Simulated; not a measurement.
# Ti2NCl2 MXene bilayer (AA) in a perpendicular field, part 2 of 3

Wanted: the out-of-plane response of the Ti2NCl2 MXene bilayer (AA). A positive field points along +c.

Plane-wave DFT, PBE-D3(BJ), built-in PAW.

So far. Step 2 (Relaxation): The lattice constant a goes from 3.029 to 3.199 Å.

## (3) Single point, field 0, start network

A sawtooth potential applies the field, turning back in the middle of the vacuum. With the dipole correction the typed value is the field outside the slab. The induced dipole is small, so the SCF threshold is tight.

The cell differs from the one that the last finished run ended in (c 60.601 → 31.815 Å).

input.yaml reads:

```yaml
crystal:
  lattice:
    - [3.1992362715, 0.0, 0.0]
    - [-1.5996181357, 2.7706198838, 0.0]
    - [0.0, 0.0, 31.8149314757]
  atoms:
    - { symbol: Cl, position: [0.3333333333, 0.6666666667, 0.2828860407] }
    - { symbol: Ti, position: [0.6666666667, 0.3333333333, 0.3356747698] }
    - { symbol: "N", position: [0.0, 0.0, 0.367594596] }
    - { symbol: Ti, position: [0.3333333333, 0.6666666667, 0.3995714936] }
    - { symbol: Cl, position: [0.6666666667, 0.3333333333, 0.4521343277] }
    - { symbol: Cl, position: [0.3333333333, 0.6666666667, 0.5478656729] }
    - { symbol: Ti, position: [0.6666666667, 0.3333333333, 0.600428507] }
    - { symbol: "N", position: [0.0, 0.0, 0.6324054043] }
    - { symbol: Ti, position: [0.3333333333, 0.6666666667, 0.6643252302] }
    - { symbol: Cl, position: [0.6666666667, 0.3333333333, 0.7171139593] }
kpoints:
  mp_grid: { grid: [18, 18, 1] }
  band_path:
    path: [[0, 0, 0], [0.5, 0, 0], [0.33333333, 0.33333333, 0], [0, 0, 0]]
    npoints: 16
hamiltonian:
  xc: pbe
  dispersion: d3bj
scf:
  occupations: { method: fermi_dirac, width: 0.02585 }
  convergence: { dr2_threshold: 1.0e-10 }
efield:
  axis: 3
  dipole_correction: true
  ramp_position: 0.97
  ramp_width: 0.06
  amplitude: 0
output:
  dos: { projected: true, e_range: [-6, 5] }
  bader: true
  write_potential: true
  write_density: true
  volumetric_format: npy
  elf: true
```

Started as:

```
$ dft run input.yaml --threads 4 --pin off --max-ram 12288MiB --backend cpu --events-out ev --progress --plain --runs-dir out
```

Numbers of over 12 decimals in the logs are rounded to 6 here.

Output:

```text
[...]
Crystal: 10 atoms, lattice volume = 282.003 Å³
Basis set: ecut = 420 eV, 5567 PW (Γ)
Bands: 53, of which v1, the nominal top of the filled ones, is band 43 counted from 1 (42 counted from 0)
Symmetry: 6 space group operations
k-points: 37 of 324 (time reversal used)
[...]
SCF iter   1: F=—  HF=-15104.622770 eV  |F-HF|=—  |Δ(HF+E_count)|=         —  Δρ=5.06e-3  dr2=4.32e-1  ethr=1.77e-3  p=-0.000 e·Å  D=-6.89e-10 V/Å  ΔV_dip=0.00 eV  dr2_dipole=6.88e-6  V_vac-E_F(+/−)=5.53/5.53 eV  ⟨swp⟩=7.0  Hψ=8457  notcnv=0  defer=11
efield: sawtooth ramp at fractional position 0.9700 (set: `efield.ramp_position`, or a place that a band, a saddle search or an elastic batch's reference lends), width 0.0600; the density the first Hamiltonian is built on has a dipole p = -0.000 e·Å; the dipole correction subtracts the counter field D = -6.89e-10 V/Å, which shifts the + side's vacuum level by +0.00 eV against the − side's; the planar-averaged density in the ramp window peaks in size at 8.4e-6 e/Å³
[...]
SCF iter   2: F=—  HF=-15104.599986 eV  |F-HF|=—  |Δ(HF+E_count)|=   2.28e-2  Δρ=5.71e-3  dr2=1.90e-1  ethr=5.02e-4  p=0.000 e·Å  D=3.30e-5 V/Å  ΔV_dip=-0.00 eV  dr2_dipole=1.14e-5  V_vac-E_F(+/−)=3.87/3.87 eV  ⟨swp⟩=3.0  Hψ=3482  notcnv=0  defer=96
[...]
SCF iter  10: F=-15104.556219 eV  HF=-15104.556219 eV  |F-HF|=3.82e-11  |Δ(HF+E_count)|=  4.95e-10  Δρ=1.17e-7  dr2=5.05e-11  ethr=1.00e-12  p=-0.000 e·Å  D=-2.11e-9 V/Å  ΔV_dip=0.00 eV  dr2_dipole=2.16e-15  V_vac-E_F(+/−)=4.28/4.28 eV  ⟨swp⟩=12.3  Hψ=6433  notcnv=0
SCF 1 converged in 10 iterations: F = -15104.556219 eV  dr2 = 5.05e-11
[...]
NSCF: frozen V_eff on 49 k-points
efield: sawtooth ramp at fractional position 0.9700 (kept from the solve that this one continues, or follows in the run), width 0.0600; the density the first Hamiltonian is built on has a dipole p = -0.000 e·Å; the dipole correction subtracts the counter field D = -2.11e-9 V/Å, which shifts the + side's vacuum level by +0.00 eV against the − side's; the planar-averaged density in the ramp window peaks in size at 3.4e-6 e/Å³
[...]
SCF converged after 10 iterations
Free energy (F): -15104.556219 eV
[...]
Internal energy: -15104.546279 eV  (E = F + TS)
E sigma→0 (E₀):  -15104.551249 eV
Entropy (-TS):   -0.009940 eV (-0.994 meV/atom)
Fermi energy:    3.993350 eV
Dipole field:    D = 0.000000 V/Å  (p = 0.000000 e·Å, saw-weighted, corrected)
Work function:   Φ+ = 4.2755 eV   Φ− = 4.2755 eV
Levels:          The Fermi level and band energies are counted from a zero that moves with the ramp; work functions are not
[...]
--- Band table (eV; the first three rows and the last of 37) ---
  k-point 0: bands = [... 39 lower, 1.0703, 3.2507, 3.2507, 3.2519, 3.2519, 4.3992, 4.4185, 5.2052, ... 6 higher]
  k-point 1: bands = [... 39 lower, 1.0044, 3.2177, 3.2199, 3.3140, 3.3164, 4.3986, 4.4210, 5.1213, ... 6 higher]
  k-point 2: bands = [... 39 lower, 0.8376, 3.0891, 3.0973, 3.4818, 3.4859, 4.3984, 4.4285, 5.0004, ... 6 higher]
  k-point 36: bands = [... 39 lower, -0.5438, 3.9378, 3.9378, 3.9475, 3.9519, 3.9519, 4.0293, 5.7820, ... 6 higher]
--- Bader charges: 10 sites ---
  site symbol  charge [e]  shift [e]
     0     Cl     -0.6586     0.0002
     1     Ti      1.5675     0.0000
     2      N     -1.8154     0.0005
     3     Ti      1.5655     0.0000
     4     Cl     -0.6589     0.0002
     5     Cl     -0.6589     0.0002
     6     Ti      1.5655     0.0000
     7      N     -1.8154     0.0005
     8     Ti      1.5675     0.0000
     9     Cl     -0.6586     0.0002
  estimated error of the sums over rays = 7.2e-4 e
```

The job ended after 40 s (4 threads of Intel Xeon Platinum 8375C at 2.90GHz (Ice Lake), shared host; peak memory 1.1 GiB).

The column dr2 measures how far the density is from self-consistency, as an energy; F and HF (Harris–Foulkes) agree once it is small.

This step gave:

* energy at zero smearing: -15104.5512 eV
* work function, upper face: 4.276 eV
* dipole along the normal: 7.87e-8 e·Å

Running mean over a fixed 2.5 Å (it still follows the layers) of the planar mean; the ramp of the sawtooth is left out. Electron's electrostatic potential energy less the Fermi level against z:

| z (Å) | electron's electrostatic potential energy less the Fermi level (eV) |
| --- | --- |
| 4 | 4.28 |
| 5 | 4.27 |
| 6 | 4.26 |
| 7 | 3.81 |
| 8 | -0.590 |
| 9 | -4.82 |
| 10 | -8.80 |
| 11 | -9.96 |
| 12 | -10.8 |
| 13 | -9.09 |
| 14 | -6.96 |
| 15 | -2.51 |
| 16 | 0.0936 |
| 17 | -3.13 |
| 18 | -7.82 |
| 19 | -9.22 |
| 20 | -11.0 |
| 21 | -9.55 |
| 22 | -8.51 |
| 23 | -3.95 |
| 24 | 0.424 |
| 25 | 4.03 |
| 26 | 4.27 |
| 27 | 4.28 |
| 28 | 4.28 |

The density of states has structure finer than the step of the table below, so its rows give means over 0.2 eV, whole bins alone (the curve runs from -6 to 1.25 eV). Peaks (eV: height): -5.53: 15.4, -5.34: 32.2, -4.84: 15.8, -4.57: 35.4, -1.23: 5.48, 1.17: 16.7.

The density of states by energy, zero at the Fermi level; means over each step:

| energy (eV) | density of states (states/eV a cell) |
| --- | --- |
| -5.8 | 6.70 |
| -5.6 | 11.3 |
| -5.4 | 15.8 |
| -5.2 | 9.69 |
| -5.0 | 10.1 |
| -4.8 | 11.5 |
| -4.6 | 17.1 |
| -4.4 | 11.2 |
| -4.2 | 9.34 |
| -4.0 | 7.43 |
| -3.8 | 4.77 |
| -3.6 | 3.62 |
| -3.4 | 1.46 |
| -3.2 | 1.11 |
| -3.0 | 0.621 |
| -2.8 | 0 |
| -2.6 | 0 |
| -2.4 | 0 |
| -2.2 | 0.499 |
| -2.0 | 2.01 |
| -1.8 | 2.27 |
| -1.6 | 2.57 |
| -1.4 | 3.16 |
| -1.2 | 4.28 |
| -1.0 | 2.66 |
| -0.8 | 1.88 |
| -0.6 | 1.64 |
| -0.4 | 3.84 |
| -0.2 | 3.71 |
| 0.0 | 3.32 |
| 0.2 | 2.57 |
| 0.4 | 4.47 |
| 0.6 | 4.79 |
| 0.8 | 4.42 |
| 1.0 | 7.31 |

Projected DOS per atom over height of the atomic layer and energy from the Fermi level. Layers: Cl Ti N Ti Cl Cl Ti N Ti Cl from below.

Values in states/eV, 22 rows by 10 columns, each cell a mean:
```
0.16 2.06 0.25 2.04 0.16 0.16 2.04 0.25 2.06 0.16
0.08 1.05 0.09 1.03 0.07 0.07 1.03 0.09 1.05 0.08
0.09 1.13 0.06 1.13 0.09 0.09 1.13 0.06 1.13 0.09
0.06 0.63 0.03 0.63 0.06 0.06 0.63 0.03 0.63 0.06
0.08 0.87 0.03 0.87 0.08 0.08 0.87 0.03 0.87 0.08
0.03 0.51 0.02 0.51 0.03 0.03 0.51 0.02 0.51 0.03
0.04 0.47 0.03 0.47 0.04 0.04 0.47 0.03 0.47 0.04
0.09 0.79 0.06 0.79 0.09 0.09 0.79 0.06 0.79 0.09
0.06 0.60 0.04 0.60 0.06 0.06 0.60 0.04 0.60 0.06
0.04 0.48 0.02 0.49 0.04 0.04 0.49 0.02 0.48 0.04
0.01 0.17 0.00 0.17 0.01 0.01 0.17 0.00 0.17 0.01
0.00 0.00 0.00 0.00 0.00 0.00 0.00 0.00 0.00 0.00
0.04 0.00 0.01 0.00 0.03 0.03 0.00 0.01 0.00 0.04
0.25 0.02 0.06 0.01 0.20 0.20 0.01 0.06 0.02 0.25
0.59 0.08 0.08 0.07 0.53 0.53 0.07 0.08 0.08 0.59
1.09 0.16 0.21 0.15 1.10 1.10 0.15 0.21 0.16 1.09
1.68 0.30 0.62 0.29 1.73 1.73 0.29 0.62 0.30 1.68
1.84 0.54 2.06 0.56 1.83 1.83 0.56 2.06 0.54 1.84
1.78 0.42 1.42 0.46 1.73 1.73 0.46 1.42 0.42 1.78
1.38 0.63 1.89 0.65 1.43 1.43 0.65 1.89 0.63 1.38
1.56 0.82 2.08 0.74 1.28 1.28 0.74 2.08 0.82 1.56
0.99 0.27 0.44 0.29 1.10 1.10 0.29 0.44 0.27 0.99
```
Columns: height of the atomic layer (Å) from 9 to 22.8 (not evenly spaced); rows upwards: energy from the Fermi level (eV) from -5.96 to 1.24.

The electronic bands at the labelled points (eV, zero at the Fermi level):

| point | band 41 | band 42 | band 43 | band 44 | band 45 | band 46 | band 47 | band 48 |
| --- | --- | --- | --- | --- | --- | --- | --- | --- |
| Γ | -0.74 | -0.74 | -0.74 | -0.74 | 0.41 | 0.43 | 1.21 | 1.22 |
| halfway | -1.56 | -1.52 | 0.13 | 0.14 | 0.42 | 0.50 | 1.12 | 1.26 |
| M | -2.20 | -2.17 | 1.06 | 1.06 | 1.22 | 1.24 | 1.73 | 1.74 |
| halfway | -1.40 | -1.38 | 0.60 | 0.61 | 0.78 | 0.81 | 1.61 | 1.63 |
| K | -0.06 | -0.06 | -0.05 | -0.04 | -0.04 | 0.04 | 1.79 | 1.82 |
| halfway | -1.24 | -1.15 | -0.42 | -0.41 | 0.98 | 1.02 | 1.25 | 1.33 |
| Γ | -0.74 | -0.74 | -0.74 | -0.74 | 0.41 | 0.43 | 1.21 | 1.22 |

Valence density in the ca plane at fractional y = 0.333, with atoms of Ti and Cl within 0.2 Å of it. It is the smooth field of the valence electrons, not physical close to the nuclei.

Ten steps, logarithmic in the rise over the least value, from '0' (0.00 × 1e0 e/Å³) to '9' (9.37 × 1e0 e/Å³), each cell a mean:
```
00000000000000000012222455432222345543100122
00000000000000000001124799632222466664200011
00000000000000000001125899842222464465200001
00000000000000000011123788632222456664200011
00000000000000000112322355333222345542100123
00000000000000000123432222333333222221001234
00000000000000000134443222344443211110001234
00000000000000000123332223333332223321001233
```
Columns run along c (16.0 Å, from fractional 0.06 to 0.56 of the cell), rows up along a (3.2 Å). Atoms in or near the plane, at fractional coordinates: Ti at (0.34, 0.67), Cl at (0.45, 0.67).

Electrostatic potential energy in the ca plane at fractional y = 0.333, with atoms of Ti and Cl within 0.2 Å of it. With pseudopotentials it is smooth inside the atoms' cores, unlike the true potential.

Ten even steps from '0' (-43 eV) to '9' (8 eV), each cell a mean:
```
88888875579999999986445788888865689999999999
78999830027999999873112589998510069999999999
68999710006999999862111589998300048999999999
78998840027999999874213688988510169999999999
88888886679999999887556888888876789999999999
88767889999999988888888887778899999999999999
88766899999999987889999887667899999999999999
88777889999999988888888888778899999999999999
```
Columns run along c (16.0 Å, from fractional 0.36 to 0.87 of the cell; values clipped at the 3rd and 97th percentile), rows up along a (3.2 Å). Atoms in or near the plane, at fractional coordinates: Cl at (0.45, 0.67), Ti at (0.60, 0.67), Cl at (0.72, 0.67).

ELF in the ca plane at fractional y = 0.333, with atoms of Ti and Cl within 0.2 Å of it. It is the smooth field of the valence electrons, not physical close to the nuclei.

Values, 5 rows by 16 columns, each cell a mean:
```
0.00 0.00 0.00 0.00 0.05 0.28 0.24 0.44 0.26 0.18 0.59 0.83 0.50 0.12 0.33 0.30
0.00 0.00 0.00 0.00 0.01 0.04 0.17 0.36 0.35 0.21 0.69 0.60 0.67 0.02 0.06 0.39
0.00 0.00 0.00 0.00 0.06 0.29 0.25 0.44 0.26 0.18 0.59 0.83 0.51 0.13 0.33 0.31
0.00 0.00 0.00 0.01 0.25 0.71 0.60 0.16 0.46 0.18 0.21 0.40 0.12 0.44 0.75 0.28
0.00 0.00 0.00 0.01 0.26 0.73 0.61 0.16 0.48 0.17 0.19 0.38 0.10 0.45 0.77 0.28
```
Columns run along c (16.0 Å, from fractional 0.10 to 0.60 of the cell), rows up along a (3.2 Å). Atoms in or near the plane, at fractional coordinates: Ti at (0.34, 0.67), Cl at (0.45, 0.67), Ti at (0.60, 0.67).

The work function of the upper face is 4.28 eV.

## (4) Atoms held, field 0.1 V/Å

input.yaml, as its differences from that of step 3:

```diff
@@ -30,8 +30,6 @@
   dipole_correction: true
-  ramp_position: 0.97
-  ramp_width: 0.06
-  amplitude: 0
+  ramp_position: 0.9598
+  ramp_width: 0.0805
+  amplitude: 0.1
 output:
-  dos: { projected: true, e_range: [-6, 5] }
-  bader: true
   write_potential: true
@@ -39,2 +37 @@
   volumetric_format: npy
-  elf: true
```

Output:

```text
[...]
Crystal: 10 atoms, lattice volume = 282.003 Å³
Basis set: ecut = 420 eV, 5567 PW (Γ)
Bands: 53, of which v1, the nominal top of the filled ones, is band 43 counted from 1 (42 counted from 0)
Symmetry: 6 space group operations
k-points: 37 of 324 (time reversal used)
[...]
k-point 0: bands = [... 39 lower, 1.0734, 3.2501, 3.2501, 3.2519, 3.2519, 4.3988, 4.4184, 5.2043, ... 6 higher]
  k-point 1: bands = [... 39 lower, 1.0074, 3.2171, 3.2200, 3.3134, 3.3164, 4.3981, 4.4209, 5.1205, ... 6 higher]
  k-point 2: bands = [... 39 lower, 0.8403, 3.0887, 3.0972, 3.4813, 3.4859, 4.3980, 4.4283, 4.9999, ... 6 higher]
  k-point 36: bands = [... 39 lower, -0.5438, 3.9365, 3.9383, 3.9471, 3.9509, 3.9528, 4.0292, 5.7816, ... 6 higher]
[key lines of the parts left out:]
SCF converged after 13 iterations
Free energy (F): -15104.559945 eV
Fermi energy:    3.993067 eV
Dipole field:    D = 0.047814 V/Å  (p = 0.074515 e·Å, saw-weighted, corrected)
```

Run time: 24 s. Hardware: 4 threads; peak memory 1 GiB.

The dipole is 0.0745 e·Å.

## (5) Atoms held, field -0.1 V/Å

input.yaml, as its differences from that of step 4:

```diff
@@ -32,3 +32,3 @@
   ramp_width: 0.0805
-  amplitude: 0.1
+  amplitude: -0.1
 output:
```

Output:

```text
[...]
Crystal: 10 atoms, lattice volume = 282.003 Å³
Basis set: ecut = 420 eV, 5567 PW (Γ)
Bands: 53, of which v1, the nominal top of the filled ones, is band 43 counted from 1 (42 counted from 0)
Symmetry: 6 space group operations
k-points: 37 of 324 (time reversal used)
[...]
k-point 0: bands = [... 39 lower, 1.0736, 3.2503, 3.2503, 3.2521, 3.2521, 4.3989, 4.4186, 5.2044, ... 6 higher]
  k-point 1: bands = [... 39 lower, 1.0075, 3.2173, 3.2201, 3.3136, 3.3165, 4.3983, 4.4211, 5.1207, ... 6 higher]
  k-point 2: bands = [... 39 lower, 0.8405, 3.0888, 3.0974, 3.4814, 3.4861, 4.3982, 4.4285, 5.0000, ... 6 higher]
  k-point 36: bands = [... 39 lower, -0.5437, 3.9366, 3.9384, 3.9472, 3.9510, 3.9530, 4.0293, 5.7818, ... 6 higher]
[key lines of the parts left out:]
SCF converged after 13 iterations
Free energy (F): -15104.559945 eV
Fermi energy:    3.993233 eV
Dipole field:    D = -0.047814 V/Å  (p = -0.074516 e·Å, saw-weighted, corrected)
```

Wall time 24 s (4 threads); peak memory 1 GiB.

The dipole is -0.0745 e·Å.

## (6) Atoms held, field 0.5 V/Å

input.yaml, as its differences from that of step 5:

```diff
@@ -30,5 +30,5 @@
   dipole_correction: true
-  ramp_position: 0.9598
-  ramp_width: 0.0805
-  amplitude: -0.1
+  ramp_position: 0.9084
+  ramp_width: 0.1831
+  amplitude: 0.5
 output:
```

Output:

```text
[...]
Crystal: 10 atoms, lattice volume = 282.003 Å³
Basis set: ecut = 420 eV, 5567 PW (Γ)
Bands: 53, of which v1, the nominal top of the filled ones, is band 43 counted from 1 (42 counted from 0)
Symmetry: 6 space group operations
k-points: 37 of 324 (time reversal used)
[...]
k-point 0: bands = [... 39 lower, 1.1104, 3.2432, 3.2432, 3.2504, 3.2504, 4.3900, 4.4178, 5.1924, ... 6 higher]
  k-point 1: bands = [... 39 lower, 1.0438, 3.2095, 3.2191, 3.3064, 3.3150, 4.3897, 4.4199, 5.1075, ... 6 higher]
  k-point 2: bands = [... 39 lower, 0.8763, 3.0809, 3.0965, 3.4738, 3.4850, 4.3901, 4.4267, 4.9903, ... 6 higher]
  k-point 36: bands = [... 39 lower, -0.5423, 3.9249, 3.9340, 3.9404, 3.9465, 3.9562, 4.0270, 5.7749, ... 6 higher]
[key lines of the parts left out:]
SCF converged after 18 iterations
Free energy (F): -15104.649374 eV
Fermi energy:    3.988708 eV
Dipole field:    D = 0.239129 V/Å  (p = 0.372670 e·Å, saw-weighted, corrected)
```

Run time: 26 s. Hardware: 4 threads; peak memory 1 GiB; 1.7 min of CPU time.

The dipole is 0.373 e·Å.

## (7) Atoms held, field -0.3 V/Å

input.yaml, as its differences from that of step 6:

```diff
@@ -30,6 +30,8 @@
   dipole_correction: true
-  ramp_position: 0.9084
-  ramp_width: 0.1831
-  amplitude: 0.5
+  ramp_position: 0.9575
+  ramp_width: 0.085
+  amplitude: -0.3
 output:
+  dos: { projected: true, e_range: [-6, 5] }
+  bader: true
   write_potential: true
@@ -37 +39,2 @@
   volumetric_format: npy
+  elf: true
```

Output:

```text
[...]
Crystal: 10 atoms, lattice volume = 282.003 Å³
Basis set: ecut = 420 eV, 5567 PW (Γ)
Bands: 53, of which v1, the nominal top of the filled ones, is band 43 counted from 1 (42 counted from 0)
Symmetry: 6 space group operations
k-points: 37 of 324 (time reversal used)
[...]
--- Bader charges: 10 sites ---
  site symbol  charge [e]  shift [e]
     0     Cl     -0.6487     0.0002
     1     Ti      1.5720     0.0000
     2      N     -1.8152     0.0005
     3     Ti      1.5656     0.0000
     4     Cl     -0.6589     0.0002
     5     Cl     -0.6590     0.0002
     6     Ti      1.5653     0.0000
     7      N     -1.8155     0.0005
     8     Ti      1.5628     0.0000
     9     Cl     -0.6684     0.0002
  estimated error of the sums over rays = 7.4e-4 e
[key lines of the parts left out:]
SCF converged after 14 iterations
Free energy (F): -15104.589752 eV
Fermi energy:    3.991545 eV
Dipole field:    D = -0.143454 V/Å  (p = -0.223565 e·Å, saw-weighted, corrected)
```

Elapsed: 43 s, on 4 threads; peak memory 1.1 GiB.

The dipole is -0.224 e·Å.

(Part 2 of 3 ends here.)

[Logs are printed without paths, hosts, clocks, repeated set-up lines and the standing remarks that a program may print on its own settings, such as how far it seeks lower states.]

[Hosts, paths, dates, database ids (printed as entryN), source tags and the programs' standing remarks are cut or masked in the printed files.]

[Maps of the electrostatic potential energy from the program leave out the sawtooth potential of an applied field or a dipole correction, so their vacuum need not be flat; planar profiles and work functions include it.]

[The density of states shown here was stored with 400 of the rows of the run's finer table, so its peaks can read low, often by over a quarter, or be missed, and its means over a window can be off by a tenth or more.]
